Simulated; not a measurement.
## Slab bands of 3 layers of Bi on Ag(111)

Wanted: the bands of 3 layers of Bi on Ag(111), and its levels against the vacuum.

Method: plane-wave DFT, PBE, built-in PAW, in the first sound run; inputs show where later runs differ.

### 1. The starting structure

The cell holds 11 atoms: 8 Ag and 3 Bi. Its edges and angles: a = 2.892 Å, b = 2.892 Å, c = 41.614 Å, α = 90.0°, β = 90.0°, γ = 60.0°. Vacuum lies along c.

### 2. Relaxation

The structure is relaxed first, because levels and dipoles at a surface follow the positions of the outer atoms.

Contents of input.yaml:

```yaml
crystal:
  lattice:
    - [2.8920667351, 0.0, 0.0]
    - [1.4460333675, 2.504603262, 0.0]
    - [0.0, 0.0, 41.6136260099]
  atoms:
    - { symbol: Ag, position: [0.6666666667, 0.6666666667, 0.2162753132] }
    - { symbol: Ag, position: [0.0, 0.0, 0.2730202506] }
    - { symbol: Ag, position: [0.3333333333, 0.3333333333, 0.3297651879] }
    - { symbol: Ag, position: [0.6666666667, 0.6666666667, 0.3865101253] }
    - { symbol: Ag, position: [0.0, 0.0, 0.4432550626] }
    - { symbol: Ag, position: [0.3333333333, 0.3333333333, 0.5] }
    - { symbol: Ag, position: [0.6666666667, 0.6666666667, 0.5567449374] }
    - { symbol: Ag, position: [0.0, 0.0, 0.6134898747] }
    - { symbol: Bi, position: [0.3333333333, 0.3333333333, 0.6702348121] }
    - { symbol: Bi, position: [0.6666666667, 0.6666666667, 0.7269797494] }
    - { symbol: Bi, position: [0.0, 0.0, 0.7837246868] }
kpoints:
  mp_grid: { grid: [18, 18, 1] }
hamiltonian:
  xc: pbe
scf:
  occupations: { method: fermi_dirac, width: 0.1 }
  convergence: { dr2_threshold: 1.0e-08 }
efield:
  axis: 3
  dipole_correction: true
  ramp_position: 0.97
  ramp_width: 0.06
relax:
  f_tol: 0.01
  max_steps: 60
  constraints: [{ sites: [2, 3, 4, 5] }]
output:
  write_potential: true
  write_density: true
  volumetric_format: npy
```

The run is started by

```console
$ dft run input.yaml --threads 4 --pin off --max-ram 12288MiB --backend cpu --events-out ev --progress --plain --runs-dir out
```

Numbers of over 12 decimals in the logs are rounded to 6 here.

The log of the run:

```text
Engine: dft, aarch64-unknown-linux-gnu
Pseudopotentials: kind: paw
Pseudopotential: Ag, paw, valence charge 19, recommended cutoff 420 eV (normal), Ag.paw
Pseudopotential: Bi, paw, valence charge 15, recommended cutoff 420 eV (normal), Bi.paw
Functional definition: PBE
  parameter kappa = 0.804
  parameter beta = 0.066725
  exchange = pbe_x(kappa = kappa, mu = beta*pi^2/3)
  correlation = pbe_c(beta = beta)
Crystal: 11 atoms, lattice volume = 301.427 Å³
Basis set: ecut = 420 eV, 5887 PW (Γ), exchange–correlation on 40×40×576 points (8 copies of the dense FFT grid, shifted against one another)
Bands: 119, of which v1, the nominal top of the filled ones, is band 99 counted from 1 (98 counted from 0)
Symmetry: 6 space group operations
Space group: P3m1 (ITA 156), of the structure as read, at distance tolerance 6.7e-5 Å
k-points: 37 of 324 (time reversal used)
Non-local potential: Ag, projectors of the file, l = 0: 3, l = 1: 2, l = 2: 2, l = 3: 1
Non-local potential: Bi, projectors of the file, l = 0: 2, l = 1: 2, l = 2: 2, l = 3: 2
PAW form: soft (Blöchl's): semilocal exchange-correlation on the pseudo side does not see the compensation charge
PAW one-centre angular grid: Ag, 590 points (default); XC on 64 Gauss nodes
PAW one-centre angular grid: Bi, 590 points (default); XC on 64 Gauss nodes
Initial density: superposition of atomic densities (neutral atoms: chi_scale 0, normalization atom), corrected by the library's trained network
Initial wavefunctions: pseudopotential atomic-orbital guess
Functional: x = pbe(κ = 0.804, μ = 0.219515), c = pbe(β = 0.066725)
SCF iter   1: F=—  HF=-97905.164180 eV  |F-HF|=—  |Δ(HF+E_count)|=         —  Δρ=9.93e-3  dr2=6.06e1  ethr=1.77e-3  p=-0.024 e·Å  D=-1.44e-2 V/Å  ΔV_dip=0.60 eV  dr2_dipole=6.22e1  V_vac-E_F(+/−)=4.49/3.89 eV  ⟨swp⟩=8.3  Hψ=19101  notcnv=0  defer=230
efield: sawtooth ramp at fractional position 0.9700 (set: `efield.ramp_position`, or a place that a band, a saddle search or an elastic batch's reference lends), width 0.0600; the density the first Hamiltonian is built on has a dipole p = -0.024 e·Å; the dipole correction subtracts the counter field D = -1.44e-2 V/Å, which shifts the + side's vacuum level by +0.60 eV against the − side's; the planar-averaged density in the ramp window peaks in size at 2.2e-5 e/Å³
preconditioner: auto → LDOS  [metal: Δε(μ)=0.078 eV  Ē_g=14.246 eV  σ=0.100 eV  W_gap=0.19  n_scr=62 (ndim 8)  ℏωp=24.7 eV  f_vac=0.354  D(μ)=3.58/eV (n_scr^D=18)  β→1.0]
SCF iter   2: F=—  HF=-97904.591649 eV  |F-HF|=—  |Δ(HF+E_count)|=   5.73e-1  Δρ=2.94e-3  dr2=2.91e-1  ethr=1.77e-3  p=0.034 e·Å  D=2.06e-2 V/Å  ΔV_dip=-0.86 eV  dr2_dipole=1.05e-1  V_vac-E_F(+/−)=3.56/4.41 eV  ⟨swp⟩=2.4  Hψ=5411  notcnv=0  defer=309
SCF iter   3: F=—  HF=-97904.579816 eV  |F-HF|=—  |Δ(HF+E_count)|=   1.18e-2  Δρ=1.21e-3  dr2=3.69e-2  ethr=1.48e-4  p=0.039 e·Å  D=2.32e-2 V/Å  ΔV_dip=-0.96 eV  dr2_dipole=2.23e-2  V_vac-E_F(+/−)=3.46/4.42 eV  ⟨swp⟩=2.0  Hψ=5989  notcnv=0  defer=325
SCF iter   4: F=—  HF=-97904.578625 eV  |F-HF|=—  |Δ(HF+E_count)|=   1.19e-3  Δρ=2.44e-4  dr2=7.11e-4  ethr=1.87e-5  p=0.038 e·Å  D=2.27e-2 V/Å  ΔV_dip=-0.94 eV  dr2_dipole=4.40e-4  V_vac-E_F(+/−)=3.48/4.42 eV  ⟨swp⟩=2.0  Hψ=5192  notcnv=0  defer=325
SCF iter   5: F=—  HF=-97904.578861 eV  |F-HF|=—  |Δ(HF+E_count)|=   2.36e-4  Δρ=1.37e-4  dr2=1.33e-4  ethr=3.61e-7  p=0.038 e·Å  D=2.29e-2 V/Å  ΔV_dip=-0.95 eV  dr2_dipole=2.40e-6  V_vac-E_F(+/−)=3.47/4.43 eV  ⟨swp⟩=2.8  Hψ=7867  notcnv=0  defer=325
SCF iter   6: F=—  HF=-97904.578848 eV  |F-HF|=—  |Δ(HF+E_count)|=   1.29e-5  Δρ=4.71e-5  dr2=2.37e-5  ethr=6.75e-8  p=0.038 e·Å  D=2.29e-2 V/Å  ΔV_dip=-0.95 eV  dr2_dipole=1.17e-5  V_vac-E_F(+/−)=3.47/4.43 eV  ⟨swp⟩=2.1  Hψ=6682  notcnv=0  defer=325
SCF iter   7: F=—  HF=-97904.578843 eV  |F-HF|=—  |Δ(HF+E_count)|=   4.55e-6  Δρ=2.09e-5  dr2=1.84e-6  ethr=1.20e-8  p=0.038 e·Å  D=2.29e-2 V/Å  ΔV_dip=-0.95 eV  dr2_dipole=2.16e-8  V_vac-E_F(+/−)=3.47/4.43 eV  ⟨swp⟩=2.2  Hψ=6287  notcnv=0  defer=325
SCF iter   8: F=—  HF=-97904.579155 eV  |F-HF|=—  |Δ(HF+E_count)|=   3.11e-4  Δρ=4.11e-6  dr2=2.34e-7  ethr=9.33e-10  p=0.038 e·Å  D=2.29e-2 V/Å  ΔV_dip=-0.95 eV  dr2_dipole=1.22e-7  V_vac-E_F(+/−)=3.47/4.43 eV  ⟨swp⟩=2.5  Hψ=6902  notcnv=0  defer=325
SCF iter   9: F=—  HF=-97904.579155 eV  |F-HF|=—  |Δ(HF+E_count)|=   5.77e-8  Δρ=2.21e-6  dr2=4.85e-8  ethr=1.19e-10  p=0.038 e·Å  D=2.29e-2 V/Å  ΔV_dip=-0.95 eV  dr2_dipole=1.54e-8  V_vac-E_F(+/−)=3.47/4.43 eV  ⟨swp⟩=2.0  Hψ=6059  notcnv=0  defer=325
SCF iter  10: F=-97904.579155 eV  HF=-97904.579155 eV  |F-HF|=1.15e-9  |Δ(HF+E_count)|=   1.37e-9  Δρ=8.49e-7  dr2=3.59e-9  ethr=5.08e-12  p=0.038 e·Å  D=2.30e-2 V/Å  ΔV_dip=-0.96 eV  dr2_dipole=6.25e-11  V_vac-E_F(+/−)=3.47/4.43 eV  ⟨swp⟩=8.9  Hψ=34502  notcnv=0
SCF 1 converged in 10 iterations: F = -97904.579155 eV  dr2 = 3.59e-9
  greatest PAW one-centre occupation: 1.000 electrons in one spin orbital (limit 2), on the Ag atom at site 5 (counted from 0), in its partial waves of l = 0
relax step   1: F+E_penalty+E_count = -97904.57915472 eV  Δ(F+E_penalty+E_count) = +0.000e0 eV  max|allowed force component| = 5.950e0 eV/Å  Δτ_max = 0.0000 Å  (10 SCF iters, accepted)
Initial density: handed on by an earlier stage of this run
Initial wavefunctions: those handed on with the density
iter 1 solved again at ethr=4.23e-5 eV; its pass at ethr=3.10e-3 eV (dr2=8.34e-2 eV) is discarded
SCF iter   1: F=—  HF=-97906.079363 eV  |F-HF|=—  |Δ(HF+E_count)|=         —  Δρ=2.85e-3  dr2=8.55e-2  ethr=4.23e-5  p=0.038 e·Å  D=2.30e-2 V/Å  ΔV_dip=-0.96 eV  dr2_dipole=4.33e-3  V_vac-E_F(+/−)=3.47/4.43 eV  ⟨swp⟩=2.7  Hψ=20024  notcnv=0  defer=254
efield: sawtooth ramp at fractional position 0.9700 (set: `efield.ramp_position`, or a place that a band, a saddle search or an elastic batch's reference lends), width 0.0600; the density the first Hamiltonian is built on has a dipole p = 0.038 e·Å; the dipole correction subtracts the counter field D = 2.30e-2 V/Å, which shifts the + side's vacuum level by -0.96 eV against the − side's; the planar-averaged density in the ramp window peaks in size at 6.3e-7 e/Å³
preconditioner: auto → LDOS  [metal: Δε(μ)=0.049 eV  Ē_g=14.128 eV  σ=0.100 eV  W_gap=0.12  n_scr=62 (ndim 8)  ℏωp=24.7 eV  f_vac=0.349  D(μ)=3.73/eV (n_scr^D=18)  β→1.0]
SCF iter   2: F=—  HF=-97906.075000 eV  |F-HF|=—  |Δ(HF+E_count)|=   4.36e-3  Δρ=1.50e-3  dr2=1.53e-2  ethr=4.23e-5  p=0.037 e·Å  D=2.21e-2 V/Å  ΔV_dip=-0.92 eV  dr2_dipole=4.78e-4  V_vac-E_F(+/−)=3.51/4.43 eV  ⟨swp⟩=2.0  Hψ=7757  notcnv=0  defer=254
[...]
relax step  20: F+E_penalty+E_count = -97909.35252151 eV  Δ(F+E_penalty+E_count) = -8.120e-4 eV  max|allowed force component| = 4.855e-3 eV/Å  Δτ_max = 0.0498 Å  (7 SCF iters, accepted)
SCF iter   1: F=—  HF=-97909.352267 eV  |F-HF|=—  |Δ(HF+E_count)|=         —  Δρ=1.23e-4  dr2=2.52e-4  ethr=8.86e-7  p=0.020 e·Å  D=1.21e-2 V/Å  ΔV_dip=-0.50 eV  dr2_dipole=3.13e-4  V_vac-E_F(+/−)=3.96/4.46 eV  ⟨swp⟩=4.4  Hψ=11949  notcnv=0  defer=285
efield: sawtooth ramp at fractional position 0.9700 (set: `efield.ramp_position`, or a place that a band, a saddle search or an elastic batch's reference lends), width 0.0600; the density the first Hamiltonian is built on has a dipole p = 0.020 e·Å; the dipole correction subtracts the counter field D = 1.21e-2 V/Å, which shifts the + side's vacuum level by -0.50 eV against the − side's; the planar-averaged density in the ramp window peaks in size at 2.9e-4 e/Å³
preconditioner: auto → LDOS  [metal: Δε(μ)=0.030 eV  Ē_g=13.779 eV  σ=0.100 eV  W_gap=0.07  n_scr=62 (ndim 8)  ℏωp=24.7 eV  f_vac=0.274  D(μ)=3.45/eV (n_scr^D=18)  β→1.0]
SCF iter   2: F=—  HF=-97909.352257 eV  |F-HF|=—  |Δ(HF+E_count)|=   9.91e-6  Δρ=4.28e-5  dr2=4.46e-5  ethr=1.28e-7  p=0.020 e·Å  D=1.21e-2 V/Å  ΔV_dip=-0.50 eV  dr2_dipole=3.69e-5  V_vac-E_F(+/−)=3.96/4.46 eV  ⟨swp⟩=2.0  Hψ=6452  notcnv=0  defer=285
SCF iter   3: F=—  HF=-97909.352240 eV  |F-HF|=—  |Δ(HF+E_count)|=   1.75e-5  Δρ=2.11e-5  dr2=4.04e-6  ethr=2.26e-8  p=0.020 e·Å  D=1.21e-2 V/Å  ΔV_dip=-0.50 eV  dr2_dipole=2.48e-6  V_vac-E_F(+/−)=3.96/4.46 eV  ⟨swp⟩=2.0  Hψ=6198  notcnv=0  defer=285
SCF iter   4: F=—  HF=-97909.352567 eV  |F-HF|=—  |Δ(HF+E_count)|=   3.27e-4  Δρ=1.23e-5  dr2=6.26e-7  ethr=2.05e-9  p=0.020 e·Å  D=1.21e-2 V/Å  ΔV_dip=-0.50 eV  dr2_dipole=3.29e-14  V_vac-E_F(+/−)=3.96/4.46 eV  ⟨swp⟩=2.1  Hψ=7463  notcnv=0  defer=285
SCF iter   5: F=—  HF=-97909.352567 eV  |F-HF|=—  |Δ(HF+E_count)|=   8.19e-8  Δρ=4.47e-6  dr2=1.19e-7  ethr=3.18e-10  p=0.020 e·Å  D=1.21e-2 V/Å  ΔV_dip=-0.50 eV  dr2_dipole=5.37e-8  V_vac-E_F(+/−)=3.96/4.46 eV  ⟨swp⟩=2.0  Hψ=7459  notcnv=0  defer=285
SCF iter   6: F=—  HF=-97909.352567 eV  |F-HF|=—  |Δ(HF+E_count)|=   1.49e-8  Δρ=1.04e-6  dr2=2.53e-8  ethr=6.02e-11  p=0.020 e·Å  D=1.21e-2 V/Å  ΔV_dip=-0.50 eV  dr2_dipole=2.65e-8  V_vac-E_F(+/−)=3.96/4.46 eV  ⟨swp⟩=2.0  Hψ=6514  notcnv=0  defer=285
SCF iter   7: F=-97909.352567 eV  HF=-97909.352567 eV  |F-HF|=1.72e-9  |Δ(HF+E_count)|=  6.40e-10  Δρ=3.80e-7  dr2=1.05e-9  ethr=5.08e-12  p=0.020 e·Å  D=1.21e-2 V/Å  ΔV_dip=-0.50 eV  dr2_dipole=6.06e-10  V_vac-E_F(+/−)=3.96/4.46 eV  ⟨swp⟩=9.3  Hψ=28795  notcnv=0
WARN: efield: at this solve's end the planar-averaged density reaches 3.01e-4 e/Å³ inside the ramp window [0.9460, 0.0540] (bound 1e-5 e/Å³); the window's nearer edge stands 3.51 Å from this solve's nearest atom along the axis. Its work functions, free energy, forces, stress, dipole, levels and responses can be off, and this figure does not tell by how much. The cell may have no vacuum along `efield.axis`. A short vacuum, a low `basis.ecutwfc` or `basis.ecutrho_ratio` and negative occupations (`scf.occupations.method`) can put density there. See the manual's quickstart, § The vacuum guard
SCF 21 converged in 7 iterations: F = -97909.352567 eV  dr2 = 1.05e-9
relax step  21: F+E_penalty+E_count = -97909.35256687 eV  Δ(F+E_penalty+E_count) = -4.536e-5 eV  max|allowed force component| = 4.776e-3 eV/Å  Δτ_max = 0.0224 Å  (7 SCF iters, accepted)
NSCF: frozen V_eff on 37 k-points
the band table was solved once a step of the walk had ended and its energy, with any forces and stress, was formed, with the checks that follow a solve (21295 applications of the Hamiltonian). They found nothing against the state; the energy, forces and stress were not computed again (output.eigenvalues in the input reference)
WARN: The output density's exchange-correlation potential varies sharply where the density is thin. Do not read a vacuum level from v_tot or v_xc, or from such a field of the output density. On a cell that repeats whose density bears no net charge and no dipole along the vacuum's axis use v_es (v_loc + v_h of the components); under efield.dipole_correction with no amplitude use v_es + v_field, which holds any externa [...]
SCF converged after 7 iterations
Free energy (F): -97909.352567 eV
Harris-Foulkes:  -97909.352567 eV  (|F-HF|=1.72e-9)
Internal energy: -97909.234434 eV  (E = F + TS)
E sigma→0 (E₀):  -97909.293500 eV
Entropy (-TS):   -0.118133 eV (-10.739 meV/atom)
Fermi energy:    10.509316 eV
Dipole field:    D = 0.012104 V/Å  (p = 0.020163 e·Å, saw-weighted, corrected)
Work function:   Φ+ = 3.9571 eV (in doubt: plateau slope 3.1e-2 eV/Å)   Φ− = 4.4646 eV
Levels:          The Fermi level and band energies are counted from a zero that moves with the ramp; work functions are not
Vacuum region:   at the solve's end the planar-averaged density reaches 3.01e-4 e/Å³ inside the ramp window [0.9460, 0.0540] (bound 1e-5 e/Å³)
--- Per-component energies (eV) ---
  E_band       = -3236.684819
  E_kinetic    = 5145.147686
  E_local      = -425506.849417  (includes V_loc(G=0)·N_el)
  E_nonlocal   = 2321.242857
  E_hartree    = 210637.254528
  E_xc         = -1941.222403
  E_vxc        = -2323.201177  (∫ρ·V_xc dr)
  E_paw        = -63204.804488  (= ΣΔE_a)
  E_vpaw       = -4147.856169  (= ΣTr[D̂ρ^β])
  E_aug_tail   = 0.001322  (compensation charges beyond the density's cutoff)
  E_efield     = 0.000122  (sawtooth field / dipole correction)
  E_vefield    = 0.337452  (∫n·V_field dr)
  E_ewald      = 174639.995358
  E_smearing   = -0.118133  (= −TS)
  E_closure    = 0.000000  (closes the sum)
  Σ components = -97909.352567   (vs F -97909.352567, Δ=0.00e0)
--- Forces (eV/Å), atoms counted from 1 ---
  atom   1  Ag    -0.00000000    -0.00000000     0.00122934
  atom   2  Ag     0.00000000     0.00000000    -0.00223508
  atom   3  Ag    -0.00000000     0.00000000    -0.16644489
  atom   4  Ag    -0.00000000     0.00000000    -0.01820162
  atom   5  Ag     0.00000000    -0.00000000     0.01070378
  atom   6  Ag     0.00000000    -0.00000000     0.17974714
  atom   7  Ag    -0.00000000     0.00000000    -0.00477553
  atom   8  Ag    -0.00000000    -0.00000000    -0.00088871
  atom   9  Bi    -0.00000000    -0.00000000     0.00048431
  atom  10  Bi     0.00000000     0.00000000     0.00019850
  atom  11  Bi     0.00000000    -0.00000000     0.00017040
  max |Σ_I F_I| component: 1.24e-5 eV/Å
--- Band table (eV; the first three rows and the last of 37) ---
  k-point 0: bands = [... 95 lower, 7.3886, 7.5021, 7.5021, 7.8668, 9.0058, 10.3110, 11.7724, 13.3792, ... 16 higher]
  k-point 1: bands = [... 95 lower, 7.3910, 7.5057, 7.5292, 8.1678, 9.2403, 10.4922, 11.8669, 13.4498, ... 16 higher]
  k-point 2: bands = [... 95 lower, 7.5066, 7.5159, 7.9272, 8.6712, 9.7416, 10.9667, 12.1492, 13.6603, ... 16 higher]
  k-point 36: bands = [... 95 lower, 7.4644, 11.7774, 11.9433, 12.1738, 13.7306, 13.7382, 13.7702, 13.9434, ... 16 higher]
--- Relaxed structure (21 steps of the walk, 21 accepted, 0 SCFs on fresh bases) ---
  F+E_penalty+E_count = -97909.35256687 eV   max|allowed force component| = 4.776e-3 eV/Å
  atoms:
    - { symbol: Ag, position: [0.666667, 0.666667, 0.213837] }
    - { symbol: Ag, position: [-1.5620870392992445e-18, 6.998438539105662e-19, 0.271882] }
    - { symbol: Ag, position: [0.333333, 0.333333, 0.329765] }
    - { symbol: Ag, position: [0.666667, 0.666667, 0.386510] }
    - { symbol: Ag, position: [0.0, 0.0, 0.443255] }
    - { symbol: Ag, position: [0.333333, 0.333333, 0.500000] }
    - { symbol: Ag, position: [0.666667, 0.666667, 0.558212] }
    - { symbol: Ag, position: [3.7270159591016575e-18, -1.6697720080783694e-18, 0.616206] }
    - { symbol: Bi, position: [0.333333, 0.333333, 0.683712] }
    - { symbol: Bi, position: [0.666667, 0.666667, 0.771852] }
    - { symbol: Bi, position: [1.0682486092384651e-16, -4.785951133423577e-17, 0.861561] }
```

Elapsed: 15 min, on 4 threads of Arm Neoverse V1, shared host; peak memory 1.6 GiB; 58 min of CPU time.

Relaxation path:

| step | energy less that of the first step (eV) | largest force component (eV/Å) |
| --- | --- | --- |
| 1 | 0.0000 | 5.9498 |
| 2 | -1.4934 | 3.6441 |
| 3 | -2.4046 | 2.5842 |
| 4 | -3.0241 | 1.8365 |
| 5 | -3.4375 | 1.3095 |
| 6 | -3.7182 | 0.9710 |
| 7 | -3.9418 | 0.8249 |
| 8 | -4.1304 | 0.6859 |
| 9 | -4.2767 | 0.5055 |
| 10 | -4.3981 | 0.3825 |
| 11 | -4.5010 | 0.2927 |
| 12 | -4.5887 | 0.2280 |
| 13 | -4.6560 | 0.1665 |
| 14 | -4.7083 | 0.1555 |
| 15 | -4.7430 | 0.0921 |
| 16 | -4.7638 | 0.0496 |
| 17 | -4.7723 | 0.0156 |
| 18 | -4.7724 | 0.0418 |
| 19 | -4.7726 | 0.0234 |
| 20 | -4.7734 | 0.0049 |
| 21 | -4.7734 | 0.0048 |

Forces are held to the 6 operations that the run works with; a distortion that breaks them can't arise in this run.

The atoms that moved most (Å):

| atom | dx | dy | dz | length |
| --- | --- | --- | --- | --- |
| Bi11 | 0.000 | 0.000 | 3.239 | 3.239 |
| Bi10 | 0.000 | 0.000 | 1.867 | 1.867 |
| Bi9 | 0.000 | 0.000 | 0.561 | 0.561 |
| Ag8 | 0.000 | 0.000 | 0.113 | 0.113 |
| Ag1 | 0.000 | 0.000 | -0.101 | 0.101 |
| Ag7 | 0.000 | 0.000 | 0.061 | 0.061 |
| Ag2 | 0.000 | 0.000 | -0.047 | 0.047 |

Numbers from this step:

* energy at zero smearing: -97909.2935 eV
* work function, upper face: 3.957 eV
* work function, lower face: 4.465 eV
* dipole along the normal: 0.02016 e·Å
* step between the vacuum levels: -0.5074 eV

The relaxation took 21 steps and lowered the energy by 4.8 eV; the largest force on the free atoms ends at 0.0048 eV/Å.

The work function of the upper face is 3.96 eV. The program marks this work function as in doubt.

(Part 1 of 3 ends here.)

[Logs are printed without paths, hosts, clocks, repeated set-up lines and the standing remarks that a program may print on its own settings, such as how far it seeks lower states.]

[Hosts, paths, dates, database ids (printed as entryN), source tags and the programs' standing remarks are cut or masked in the printed files.]

[Maps of the electrostatic potential energy from the program leave out the sawtooth potential of an applied field or a dipole correction, so their vacuum need not be flat; planar profiles and work functions include it.]
